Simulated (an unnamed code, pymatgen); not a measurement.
# LiCu3S3: calculated diffraction lines

Space group Pm-3m (no. 221), a = 4.7789 Å.

```csv
site,atom,x,y,z
3d,Cu,1/2,0,0
3c,S,0,1/2,1/2
1b,Li,1/2,1/2,1/2
```

The structure is made up (other elements in a known structure type) and was relaxed with DFT (PBE) in that symmetry; it need not be stable.

Give the powder pattern for Co Kα (mean) X-rays, λ = 1.79026 Å, 2θ from 10° to 150° (lines of intensity 1 or more; no thermal factor).

| 2θ (°) | d (Å) | I | hkl |
| --- | --- | --- | --- |
| 21.591 | 4.7789 | 4.9 | 100 |
| 30.721 | 3.3792 | 53.4 | 110 |
| 37.862 | 2.7591 | 27.1 | 111 |
| 44.001 | 2.3895 | 100.0 | 200 |
| 49.522 | 2.1372 | 3.0 | 210 |
| 54.620 | 1.9510 | 19.9 | 211 |
| 63.982 | 1.6896 | 62.6 | 220 |
| 68.378 | 1.5930 | 1.4 | 221, 300 |
| 72.643 | 1.5112 | 8.2 | 310 |
| 76.812 | 1.4409 | 10.5 | 311 |
| 80.910 | 1.3796 | 21.2 | 222 |
| 88.989 | 1.2772 | 9.9 | 321 |
| 97.048 | 1.1947 | 11.3 | 400 |
| 105.250 | 1.1264 | 6.2 | 411, 330 |
| 109.463 | 1.0964 | 5.2 | 331 |
| 113.789 | 1.0686 | 43.0 | 420 |
| 122.936 | 1.0189 | 4.5 | 332 |
| 133.160 | 0.9755 | 53.9 | 422 |
| 145.525 | 0.9372 | 21.0 | 431, 510 |

The strongest lines are 200 at 44.00°, 220 at 63.98° and 422 at 133.16°. Calculated with pymatgen: kinematic powder X-ray diffraction, neutral independent atoms without anomalous dispersion, Lorentz-polarisation factor of an unpolarised beam without monochromator.

Intensity goes as |F|² × multiplicity × Lorentz-polarisation factor, with F = Σ f exp(−B s²) × Σ exp 2πi(hx + ky + lz) over the elements, s = sin θ/λ (f in electrons):

| hkl | s (Å⁻¹) | Cu: f·T × phase sum | S: f·T × phase sum | Li: f·T × phase sum | abs F | m | LP | I |
| --- | --- | --- | --- | --- | --- | --- | --- | --- |
| 200 | 0.209 | 23.21 × (3.00) | 10.87 × (3.00) | 1.71 × (1.00) | 104.0 | 6 | 11.7 | 100.0 |
| 110 | 0.148 | 25.45 × (-1.00) | 12.65 × (-1.00) | 1.92 × (1.00) | 36.2 | 12 | 25.7 | 53.4 |
| 420 | 0.468 | 14.62 × (3.00) | 7.30 × (3.00) | 1.07 × (1.00) | 66.8 | 24 | 3.0 | 43.0 |

For 200, |F| is 100 % of what all atoms in phase would give; for 110 it is 31 %.

Give the powder pattern for neutrons of λ = 2.52 Å, 2θ from 10° to 90° (lines of intensity 2 or more; no thermal factor).

| 2θ (°) | d (Å) | I | hkl |
| --- | --- | --- | --- |
| 30.574 | 4.7789 | 18.2 | 100 |
| 43.785 | 3.3792 | 64.1 | 110 |
| 54.345 | 2.7591 | 30.9 | 111 |
| 63.648 | 2.3895 | 100.0 | 200 |
| 72.251 | 2.1372 | 17.4 | 210 |
| 80.455 | 1.9510 | 51.9 | 211 |

The strongest lines are 200 at 63.65°, 110 at 43.78° and 211 at 80.45°. These are simulated lines (pymatgen; kinematic powder neutron diffraction, constant wavelength, bound coherent scattering lengths of natural elements, Lorentz factor 1/(sin² θ cos θ), nuclear scattering alone).

Scattering powers: Cu Z = 29, b = 7.718 fm, S Z = 16, b = 2.847 fm and Li Z = 3, b = -1.9 fm. Li scatters neutrons with a negative length.

Wall times of the underlying runs (LiCu3S3), all on 4 threads of Arm Neoverse V2, shared host:

| program | run | level | atoms | k-mesh | cutoff | wall time |
| --- | --- | --- | --- | --- | --- | --- |
| pymatgen | X-ray powder pattern | – | – | – | – | 1.3 s |
| pymatgen | neutron powder pattern | – | – | – | – | 1.4 s |
| unnamed code | cell relaxation | PBE, spin-polarised | 7 | 6×6×6 | 420 eV | 17 s |

[Logs are printed without paths, hosts, clocks, repeated set-up lines and the standing remarks that a program may print on its own settings, such as how far it seeks lower states.]

[A formula made up here can match a known compound.]
